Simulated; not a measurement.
**Structural relaxation of HfO2, the end x = 0 of the monoclinic HfO2-TiO2 line (96 atoms)**

How does HfO2, the end x = 0 of the monoclinic HfO2-TiO2 line (96 atoms) relax, and what do bonds, charges and levels look like afterwards?

Program: an electronic-structure code. Level of theory: Kohn-Sham DFT, PBE, PAW (set soft_2), plane waves. Results are calculated unless marked as measured.

### 1. The starting structure

The cell holds 96 atoms: 32 Hf and 64 O. Cell: a = 10.280 Å, b = 10.380 Å, c = 10.640 Å, α = 90.0°, β = 99.6°, γ = 90.0°. It derives from HfO2 (monoclinic HfO2-TiO2), repeated 2×2×2. Monoclinic HfO2-TiO2: 96 atoms, 0 of 32 Hf sites given to Ti at random, cell and internal coordinates interpolated linearly between the end members (Vegard's rule); not relaxed, displaced by a Gaussian of 0.02 Å. Lattice constants are starting values near those of PBE.

Limits known from the start: The host structure and its lattice constant were typed by rule, without a check against the phase diagram. No spin–orbit coupling is included, so levels derived from the heavy atoms are approximate.

### 2. Single point at the start

A single point comes first, to see the forces before anything moves.

input.yaml reads:

```yaml
crystal:
  lattice:
    - [10.28, 0.0, 0.0]
    - [0.0, 10.38, 0.0]
    - [-1.77442, 0.0, 10.491]
  atoms:
    - { symbol: Hf, position: [0.14074, 0.01867, 0.10299] }
    - { symbol: Hf, position: [0.35941, 0.27152, 0.14161] }
    - { symbol: Hf, position: [0.36575, 0.47868, 0.39661] }
    - { symbol: Hf, position: [0.13659, 0.23297, 0.35007] }
    - { symbol: O, position: [0.03675, 0.16526, 0.17566] }
    - { symbol: O, position: [0.46057, 0.41567, 0.07483] }
    - { symbol: O, position: [0.46272, 0.33512, 0.3244] }
    - { symbol: O, position: [0.03939, 0.08574, 0.42446] }
    - { symbol: O, position: [0.22621, 0.37768, 0.23977] }
    - { symbol: O, position: [0.27385, 0.12848, 0.01101] }
    - { symbol: O, position: [0.27393, 0.12024, 0.25869] }
    - { symbol: O, position: [0.22285, 0.36971, 0.48998] }
    - { symbol: Hf, position: [0.13612, 0.0203, 0.60716] }
    - { symbol: Hf, position: [0.3634, 0.26948, 0.64431] }
    - { symbol: Hf, position: [0.36081, 0.48341, 0.8961] }
    - { symbol: Hf, position: [0.1372, 0.23052, 0.858] }
    - { symbol: O, position: [0.03733, 0.16719, 0.67407] }
    - { symbol: O, position: [0.4622, 0.4138, 0.57583] }
    - { symbol: O, position: [0.46287, 0.33513, 0.8281] }
    - { symbol: O, position: [0.0391, 0.08455, 0.92519] }
    - { symbol: O, position: [0.2232, 0.38141, 0.74098] }
    - { symbol: O, position: [0.2749, 0.12994, 0.50986] }
    - { symbol: O, position: [0.27842, 0.12393, 0.76417] }
    - { symbol: O, position: [0.22162, 0.36822, 0.98904] }
    - { symbol: Hf, position: [0.13817, 0.52154, 0.1046] }
    - { symbol: Hf, position: [0.35859, 0.76926, 0.14758] }
    - { symbol: Hf, position: [0.36262, 0.98162, 0.39558] }
    - { symbol: Hf, position: [0.13749, 0.73051, 0.35478] }
    - { symbol: O, position: [0.03717, 0.66623, 0.17222] }
    - { symbol: O, position: [0.46411, 0.91623, 0.07865] }
    - { symbol: O, position: [0.46521, 0.83436, 0.32578] }
    - { symbol: O, position: [0.03578, 0.58482, 0.42365] }
    - { symbol: O, position: [0.22363, 0.87908, 0.23882] }
    - { symbol: O, position: [0.27726, 0.62814, 0.01233] }
    - { symbol: O, position: [0.27592, 0.62214, 0.25791] }
    - { symbol: O, position: [0.22452, 0.87243, 0.48818] }
    - { symbol: Hf, position: [0.13678, 0.51991, 0.60138] }
    - { symbol: Hf, position: [0.36258, 0.77148, 0.64436] }
    - { symbol: Hf, position: [0.36292, 0.97762, 0.89593] }
    - { symbol: Hf, position: [0.13474, 0.73231, 0.85478] }
    - { symbol: O, position: [0.03737, 0.66451, 0.67593] }
    - { symbol: O, position: [0.46723, 0.91242, 0.57886] }
    - { symbol: O, position: [0.46577, 0.83465, 0.82421] }
    - { symbol: O, position: [0.03848, 0.58365, 0.92235] }
    - { symbol: O, position: [0.22237, 0.88006, 0.74151] }
    - { symbol: O, position: [0.27391, 0.63, 0.50782] }
    - { symbol: O, position: [0.277, 0.62109, 0.75964] }
    - { symbol: O, position: [0.22455, 0.87267, 0.99143] }
    - { symbol: Hf, position: [0.63881, 0.02012, 0.10415] }
    - { symbol: Hf, position: [0.86368, 0.2703, 0.1473] }
    - { symbol: Hf, position: [0.86199, 0.47546, 0.39798] }
    - { symbol: Hf, position: [0.64197, 0.231, 0.35381] }
    - { symbol: O, position: [0.53674, 0.16577, 0.17353] }
    - { symbol: O, position: [0.96049, 0.415, 0.0746] }
    - { symbol: O, position: [0.96365, 0.33343, 0.32744] }
    - { symbol: O, position: [0.53673, 0.0859, 0.42391] }
    - { symbol: O, position: [0.72855, 0.37535, 0.23877] }
    - { symbol: O, position: [0.77717, 0.13387, 0.00953] }
    - { symbol: O, position: [0.77602, 0.12056, 0.26254] }
    - { symbol: O, position: [0.72384, 0.37231, 0.48939] }
    - { symbol: Hf, position: [0.63544, 0.02045, 0.60496] }
    - { symbol: Hf, position: [0.86456, 0.26964, 0.64482] }
    - { symbol: Hf, position: [0.86344, 0.48061, 0.89654] }
    - { symbol: Hf, position: [0.63773, 0.23239, 0.8547] }
    - { symbol: O, position: [0.54092, 0.16814, 0.67476] }
    - { symbol: O, position: [0.95997, 0.41716, 0.5773] }
    - { symbol: O, position: [0.96445, 0.33601, 0.82574] }
    - { symbol: O, position: [0.53925, 0.08292, 0.92723] }
    - { symbol: O, position: [0.72137, 0.37561, 0.73685] }
    - { symbol: O, position: [0.77441, 0.12684, 0.51373] }
    - { symbol: O, position: [0.77523, 0.11841, 0.76212] }
    - { symbol: O, position: [0.72365, 0.36862, 0.99167] }
    - { symbol: Hf, position: [0.63943, 0.51901, 0.10668] }
    - { symbol: Hf, position: [0.86267, 0.77297, 0.14696] }
    - { symbol: Hf, position: [0.86488, 0.98036, 0.39367] }
    - { symbol: Hf, position: [0.64245, 0.7291, 0.35362] }
    - { symbol: O, position: [0.53572, 0.66561, 0.17396] }
    - { symbol: O, position: [0.96398, 0.91727, 0.07992] }
    [... 12 atom lines left out ...]
    - { symbol: O, position: [0.96488, 0.83697, 0.82795] }
    - { symbol: O, position: [0.53844, 0.58231, 0.92185] }
    - { symbol: O, position: [0.72161, 0.88137, 0.73952] }
    - { symbol: O, position: [0.77808, 0.62749, 0.50917] }
    - { symbol: O, position: [0.77571, 0.62278, 0.76012] }
    - { symbol: O, position: [0.72497, 0.87103, 0.99034] }
kpoints:
  mp_grid: { grid: [2, 2, 2] }
hamiltonian:
  xc: pbe
scf:
  occupations: { method: fermi_dirac, width: 0.025 }
output:
  forces: true
```

On the command line:

```
> dft run input.yaml --threads 6 --pin off --max-ram 102400MiB --backend cuda --events-out ev --progress --plain --runs-dir out
```

Numbers of over 12 decimals in the logs are rounded to 6 here.

What it wrote:

```text
Engine: dft, x86_64-unknown-linux-gnu
Pseudopotentials: kind: paw
Pseudopotential: Hf, paw, valence charge 26, recommended cutoff 420 eV (normal), Hf.paw
Pseudopotential: O, paw, valence charge 6, recommended cutoff 420 eV (normal), O.paw
[... 5 lines on functional and potentials left out ...]
concurrent solve slots: 4 of 6 are kept, ahead of what memory takes: no pass of the eigensolver takes more rounds on 4
GPU FFT provider: cuFFT
GPU libraries: cuBLAS 13.8.2, cuFFT 12.4.0, cuSOLVER 12.3.4
Crystal: 96 atoms, lattice volume = 1119.457 Å³
Basis set: ecut = 420 eV, 21915 PW (Γ), exchange–correlation on 144×144×144 points (8 copies of the dense FFT grid, shifted against one another)
Bands: 704, of which v1, the nominal top of the filled ones, is band 608 counted from 1 (607 counted from 0)
Symmetry: 1 space group operations
Space group: P1 (ITA 1), of the structure as read, at distance tolerance 1.0e-4 Å
k-points: 8
[... 5 lines on functional and potentials left out ...]
Initial density: superposition of atomic densities (neutral atoms: chi_scale 0, normalization atom), corrected by the library's trained network
Initial wavefunctions: pseudopotential atomic-orbital guess
GPU buffer pool allocated for 373248 grid points (all kernels)
GPU transforms: local potential and band sums: pruned to the plane-wave sphere, on 72×72×72
Functional: x = pbe(κ = 0.804, μ = 0.219515), c = pbe(β = 0.066725)
SCF iter   1: F=—  HF=-539572.559474 eV  |F-HF|=—  |Δ(HF+E_count)|=         —  Δρ=2.94e-3  dr2=4.21e-2  ethr=1.77e-3  ⟨swp⟩=5.4  Hψ=16985  notcnv=0  defer=490
preconditioner: auto → Resta (q_TF=auto, 2.766 Å⁻¹)  ε∞=5.6  [insulator: Δε(μ)=4.071 eV  Ē_g=17.576 eV  σ=0.025 eV  W_gap=1.00  n_scr=414 (ndim 8)  ℏωp=37.7 eV  f_vac=0.079  D(μ)=0.00/eV (n_scr^D=0)  ε∞_Penn≈5.6]
SCF iter   2: F=—  HF=-539572.566048 eV  |F-HF|=—  |Δ(HF+E_count)|=   6.57e-3  Δρ=1.50e-3  dr2=9.27e-3  ethr=3.47e-6  ⟨swp⟩=2.0  Hψ=11069  notcnv=0  defer=504
SCF iter   3: F=—  HF=-539572.578876 eV  |F-HF|=—  |Δ(HF+E_count)|=   1.28e-2  Δρ=5.38e-4  dr2=2.27e-3  ethr=7.62e-7  ⟨swp⟩=2.0  Hψ=8759  notcnv=0  defer=504
SCF iter   4: F=—  HF=-539572.585185 eV  |F-HF|=—  |Δ(HF+E_count)|=   6.31e-3  Δρ=1.16e-4  dr2=1.43e-4  ethr=1.87e-7  ⟨swp⟩=2.0  Hψ=8759  notcnv=0  defer=504
SCF iter   5: F=—  HF=-539572.582460 eV  |F-HF|=—  |Δ(HF+E_count)|=   2.73e-3  Δρ=4.37e-5  dr2=2.58e-5  ethr=1.18e-8  ⟨swp⟩=2.0  Hψ=8392  notcnv=0  defer=504
SCF iter   6: F=—  HF=-539572.581954 eV  |F-HF|=—  |Δ(HF+E_count)|=   5.06e-4  Δρ=2.00e-5  dr2=4.46e-6  ethr=2.12e-9  ⟨swp⟩=2.0  Hψ=9767  notcnv=0  defer=504
SCF iter   7: F=—  HF=-539572.581953 eV  |F-HF|=—  |Δ(HF+E_count)|=   1.03e-6  Δρ=1.01e-5  dr2=1.11e-6  ethr=3.67e-10  ⟨swp⟩=2.0  Hψ=9767  notcnv=0  defer=504
SCF iter   8: F=—  HF=-539572.581954 eV  |F-HF|=—  |Δ(HF+E_count)|=   1.23e-6  Δρ=6.59e-6  dr2=4.50e-7  ethr=9.15e-11  ⟨swp⟩=2.0  Hψ=9783  notcnv=0  defer=504
SCF iter   9: F=-539572.581954 eV  HF=-539572.581954 eV  |F-HF|=1.47e-8  |Δ(HF+E_count)|=   5.95e-8  Δρ=1.19e-6  dr2=2.05e-8  ethr=8.22e-12  ⟨swp⟩=3.0  Hψ=22756  notcnv=0
SCF 1 converged in 9 iterations: F = -539572.581954 eV  dr2 = 2.05e-8
  greatest PAW one-centre occupation: 0.999 electrons in one spin orbital (limit 2), on the Hf atom at site 3 (counted from 0), in its partial waves of l = 0
SCF converged after 9 iterations
Free energy (F): -539572.581954 eV
Harris-Foulkes:  -539572.581954 eV  (|F-HF|=1.47e-8)
Internal energy: -539572.581954 eV  (E = F + TS)
E sigma→0 (E₀):  -539572.581954 eV
Fermi energy:    15.996259 eV
--- Per-component energies (eV) ---
  E_band       = -170.672989
  E_kinetic    = 24711.407832
  E_local      = -197860.835388  (includes V_loc(G=0)·N_el)
  E_nonlocal   = -36700.524020
  E_hartree    = 90464.198632
  E_xc         = -14330.385139
  E_vxc        = -14554.827522  (∫ρ·V_xc dr)
  E_paw        = -231793.358529  (= ΣΔE_a)
  E_vpaw       = 43305.591968  (= ΣTr[D̂ρ^β])
  E_aug_tail   = 0.158897  (compensation charges beyond the density's cutoff)
  E_ewald      = -174063.244240
  E_smearing   = -0.000000  (= −TS)
  E_closure    = 0.000000  (closes the sum)
  Σ components = -539572.581954   (vs F -539572.581954, Δ=0.00e0)
--- Forces (eV/Å), atoms counted from 1 ---
  atom   1  Hf    -0.21932936     0.51772722     0.60180592
  atom   2  Hf     0.49516770    -0.41798202     0.69224931
  atom   3  Hf    -0.81678640    -0.12615526    -0.45562861
  atom   4  Hf     0.66894324    -0.66899289     0.77288936
  atom   5  O     -0.32699226    -0.01220101    -0.53222323
  atom   6  O      0.68038744     0.38093058     0.30101407
  atom   7  O      0.71698640    -0.32210931     0.13858493
  atom   8  O     -0.83376189    -0.46883429    -0.15838890
  atom   9  O     -0.43234190     0.38968600    -0.33043406
  atom  10  O      0.47431048    -0.08642992    -0.01360816
  atom  11  O      0.33211461    -0.01941799     0.15365064
  atom  12  O      0.03574311     0.38016915    -0.10131670
  atom  13  Hf     0.64542950     0.58392146    -0.46294707
  atom  14  Hf    -0.70854579    -0.09912518     0.71597994
[...]
atom  95  O      0.06479518     0.03849776     0.13769472
  atom  96  O      0.05580550     0.07792866    -0.13020198
  max |Σ_I F_I| component: 1.28e-5 eV/Å
```

Elapsed: 8.6 s, on 1 × NVIDIA H100 80GB HBM3 with 6 threads of AMD EPYC 7R13 (Zen 3), shared host; peak memory 1.4 GiB; 9.8 s of CPU time.

That memory is the host's.

The program notes that it cut back its plan to fit the GPU's memory.

Read from the output:

```yaml
free_energy: -539572.5820 eV
free_energy_per_atom: -5620.5477 eV/atom
scf_cycles: 9
r_m_s_force_component: 0.4052 eV/Å
longest_force: 1.538 eV/Å
fermi_energy: 16 eV
```

The r.m.s. force component of 0.41 eV/Å sets the starting point.

Neighbours are counted within 2.82 Å (O-Hf).

Length of the force by element and coordination:

| element | coordination | atoms | mean length of the force (eV/Å) | spread | least | most |
| --- | --- | --- | --- | --- | --- | --- |
| Hf | all | 32 | 0.856 | 0.281 | 0.213 | 1.54 |
| O | all | 64 | 0.525 | 0.239 | 0.157 | 1.15 |
| O | 3 | 32 | 0.593 | 0.273 | 0.192 | 1.15 |
| O | 4 | 32 | 0.457 | 0.175 | 0.157 | 0.821 |

### 3. Cell and atoms relaxed

The cell is relaxed with the atoms, since the starting lattice needn't suit this functional.

Changes to input.yaml since step 2:

```diff
@@ -15 +15,5 @@
   forces: true
+relax:
+  f_tol: 0.04
+  max_steps: 150
+  cell: {}
```

What it wrote:

```text
[...]
GPU FFT provider: cuFFT
GPU libraries: cuBLAS 13.8.2, cuFFT 12.4.0, cuSOLVER 12.3.4
Crystal: 96 atoms, lattice volume = 1119.457 Å³
Basis set: ecut = 420 eV, 21915 PW (Γ), exchange–correlation on 144×144×144 points (8 copies of the dense FFT grid, shifted against one another)
Bands: 730, of which v1, the nominal top of the filled ones, is band 608 counted from 1 (607 counted from 0)
Symmetry: 1 space group operations
[...]
k-points: 8
[...]
GPU buffer pool allocated for 373248 grid points (all kernels)
[...]
SCF iter   1: F=—  HF=-539572.557494 eV  |F-HF|=—  |Δ(HF+E_count)|=         —  Δρ=2.94e-3  dr2=4.23e-2  ethr=1.77e-3  ⟨swp⟩=5.1  Hψ=17594  notcnv=0  defer=665
[...]
SCF iter   9: F=-539572.581954 eV  HF=-539572.581954 eV  |F-HF|=9.20e-9  |Δ(HF+E_count)|=   1.31e-7  Δρ=1.11e-6  dr2=1.66e-8  ethr=8.22e-12  ⟨swp⟩=4.9  Hψ=19855  notcnv=0
SCF 1 converged in 9 iterations: F = -539572.581954 eV  dr2 = 1.66e-8
[...]
relax step   1: F+E_penalty+E_count = -539572.58195381 eV  Δ(F+E_penalty+E_count) = +0.000e0 eV  max|allowed force component| = 1.332e0 eV/Å  Δτ_max = 0.0000 Å  P = +3.581 GPa  Ω = 1119.457 Å³  (9 SCF iters, dr2 threshold 1.00e-7 eV, accepted)
[... from here on, the SCF cycles and remarks between the steps are left out ...]
relax step   2: F+E_penalty+E_count = -539573.22308589 eV  Δ(F+E_penalty+E_count) = -6.411e-1 eV  max|allowed force component| = 7.201e-1 eV/Å  Δτ_max = 0.0834 Å  P = -0.826 GPa  Ω = 1136.047 Å³  energy of the carried Pulay correction = -7.992e-2 eV  (8 SCF iters, dr2 threshold 9.60e-6 eV, accepted)
relax step   3: F+E_penalty+E_count = -539573.68057337 eV  Δ(F+E_penalty+E_count) = -4.575e-1 eV  max|allowed force component| = 8.687e-2 eV/Å  Δτ_max = 0.0642 Å  P = +0.129 GPa  Ω = 1133.582 Å³  energy of the carried Pulay correction = -6.812e-2 eV  (7 SCF iters, dr2 threshold 9.60e-6 eV, accepted)
relax step   4: F+E_penalty+E_count = -539573.68098496 eV  Δ(F+E_penalty+E_count) = -4.116e-4 eV  max|allowed force component| = 8.879e-3 eV/Å  Δτ_max = 0.0168 Å  P = +0.016 GPa  Ω = 1134.719 Å³  energy of the carried Pulay correction = -7.357e-2 eV  (6 SCF iters, dr2 threshold 4.72e-7 eV, accepted)
relax step   5: F+E_penalty+E_count = -539573.68098121 eV  Δ(F+E_penalty+E_count) = +3.754e-6 eV  max|allowed force component| = 1.241e-3 eV/Å  Δτ_max = 0.0010 Å  P = +0.001 GPa  Ω = 1134.750 Å³  energy of the carried Pulay correction = -7.372e-2 eV  (6 SCF iters, dr2 threshold 6.34e-9 eV, accepted)
relax step   6: F+E_penalty+E_count = -539573.75962637 eV  Δ(F+E_penalty+E_count) = -7.865e-2 eV  max|allowed force component| = 1.135e-3 eV/Å  Δτ_max = 0.0000 Å  P = +0.123 GPa  Ω = 1134.750 Å³  stress off target by 1.44e-1 GPa  SCF on the basis re-selected at this cell (its energy is not comparable with the rows above)  (7 SCF iters)
relax step   7: F+E_penalty+E_count = -539573.75687004 eV  Δ(F+E_penalty+E_count) = +2.756e-3 eV  max|allowed force component| = 1.291e-3 eV/Å  Δτ_max = 0.0014 Å  P = +0.010 GPa  Ω = 1135.380 Å³  energy of the carried Pulay correction = -3.038e-3 eV  (6 SCF iters, dr2 threshold 5.18e-8 eV, accepted)
relax step   8: F+E_penalty+E_count = -539573.76002918 eV  Δ(F+E_penalty+E_count) = -3.159e-3 eV  max|allowed force component| = 1.272e-3 eV/Å  Δτ_max = 0.0000 Å  P = +0.012 GPa  Ω = 1135.380 Å³  stress off target by 1.64e-2 GPa  SCF on the basis re-selected at this cell (its energy is not comparable with the rows above)  (5 SCF iters)
[...]
SCF converged after 5 iterations
Free energy (F): -539573.760029 eV
[...]
Internal energy: -539573.760029 eV  (E = F + TS)
E sigma→0 (E₀):  -539573.760029 eV
Fermi energy:    15.717597 eV
[...]
--- Forces (eV/Å), atoms counted from 1 ---
  atom   1  Hf     0.00032635     0.00042956     0.00051317
  atom   2  Hf     0.00093002     0.00095272    -0.00016391
  atom   3  Hf     0.00086597    -0.00028878     0.00048570
  atom   4  Hf    -0.00031509     0.00002945    -0.00016589
  atom   5  O      0.00018760    -0.00044919     0.00001341
  atom   6  O     -0.00074572    -0.00095869     0.00047872
  atom   7  O     -0.00017139     0.00041662    -0.00011105
  atom   8  O      0.00004632     0.00024064     0.00010935
  atom   9  O      0.00029545     0.00002957    -0.00013001
  atom  10  O     -0.00068773    -0.00032605    -0.00004373
  atom  11  O     -0.00047658    -0.00017944    -0.00005897
  atom  12  O      0.00006754     0.00000869     0.00023081
  atom  13  Hf    -0.00106707     0.00007167     0.00021327
  atom  14  Hf    -0.00067812    -0.00020602     0.00023835
[...]
atom  95  O     -0.00021318     0.00019049    -0.00021630
  atom  96  O      0.00033278     0.00004570    -0.00007008
  max |Σ_I F_I| component: 2.82e-6 eV/Å
--- Stress (GPa, compression-positive) ---
        0.010955      -0.000339      -0.000050
       -0.000339       0.009497      -0.000111
       -0.000050      -0.000111       0.016419
  P = ⅓ Tr σ = 0.0123 GPa (0.123 kbar)
--- Band table (eV; the first three rows and the last of 8) ---
[...]
--- Relaxed structure (6 steps of the walk, 6 accepted, 2 SCFs on fresh bases) ---
  F+E_penalty+E_count = -539573.76002918 eV   max|allowed force component| = 1.272e-3 eV/Å   (the final SCF, on the basis selected at the relaxed cell)
  cell:  # Å, volume = 1135.3795 Å³
    - [10.322082, 1.6679662088747052e-5, -0.0071021]
    - [1.684191561101113e-5, 10.423755, 1.6805790752132084e-5]
    - [-1.788932, 1.4106446905792614e-5, 10.553591]
  atoms:
    - { symbol: Hf, position: [0.137949, 0.021631, 0.104412] }
    - { symbol: Hf, position: [0.362206, 0.271625, 0.146050] }
    - { symbol: Hf, position: [0.362208, 0.478744, 0.396045] }
    - { symbol: Hf, position: [0.137959, 0.228743, 0.354416] }
[...]
- { symbol: O, position: [0.724660, 0.871578, 0.988565] }
```

The job ended after 74 s (1 × NVIDIA H100 80GB HBM3 with 6 threads; peak memory 1.4 GiB).

That memory is the host's.

The program notes that the band table was not solved further than the SCF left it.

Relaxation path:

| step | energy less that of the first step (eV) | largest force component (eV/Å) | pressure (GPa) | volume (Å³) |
| --- | --- | --- | --- | --- |
| 1 | 0.0000 | 1.3315 | 3.58 | 1119.46 |
| 2 | -0.6411 | 0.7201 | -0.83 | 1136.05 |
| 3 | -1.0986 | 0.0869 | 0.13 | 1133.58 |
| 4 | -1.0990 | 0.0089 | 0.02 | 1134.72 |
| 5 | -1.0990 | 0.0012 | 0.00 | 1134.75 |
| 6* | -1.1777 | 0.0011 | 0.12 | 1134.75 |
| 7 | -1.1749 | 0.0013 | 0.01 | 1135.38 |
| 8* | -1.1781 | 0.0013 | 0.01 | 1135.38 |

Relaxation steps marked * repeat the geometry before them on a plane-wave basis chosen anew for their cell, so energy and pressure can jump there.

| cell as run | before | after | change |
| --- | --- | --- | --- |
| a (Å) | 10.280 | 10.322 | +0.4 % |
| b (Å) | 10.380 | 10.424 | +0.4 % |
| c (Å) | 10.640 | 10.704 | +0.6 % |
| β (°) | 99.60 | 99.66 | +0.1 % |
| volume (Å³/atom) | 11.66 | 11.83 | +1.4 % |

The atoms that moved most (Å, as changes of fractional coordinates times the final cell):

| atom | dx | dy | dz | length |
| --- | --- | --- | --- | --- |
| O65 | -0.074 | -0.038 | -0.003 | 0.083 |
| O66 | 0.070 | -0.028 | -0.014 | 0.076 |
| O92 | -0.054 | 0.037 | 0.027 | 0.071 |
| O68 | -0.053 | 0.031 | -0.029 | 0.068 |
| Hf4 | 0.006 | -0.044 | 0.046 | 0.064 |
| O58 | -0.021 | -0.053 | 0.025 | 0.062 |
| O44 | -0.053 | 0.023 | 0.022 | 0.062 |
| O79 | 0.039 | 0.044 | 0.019 | 0.062 |

The relaxation changed the energy by -12.3 meV/atom, and atoms moved by 0.042 Å r.m.s., 0.083 Å at most.

[end of part 1 of 3]

[Logs are printed without paths, hosts, clocks, repeated set-up lines and the standing remarks that a program may print on its own settings, such as how far it seeks lower states.]

[Hosts, paths, dates, database ids (printed as entryN), source tags and the programs' standing remarks are cut or masked in the printed files.]
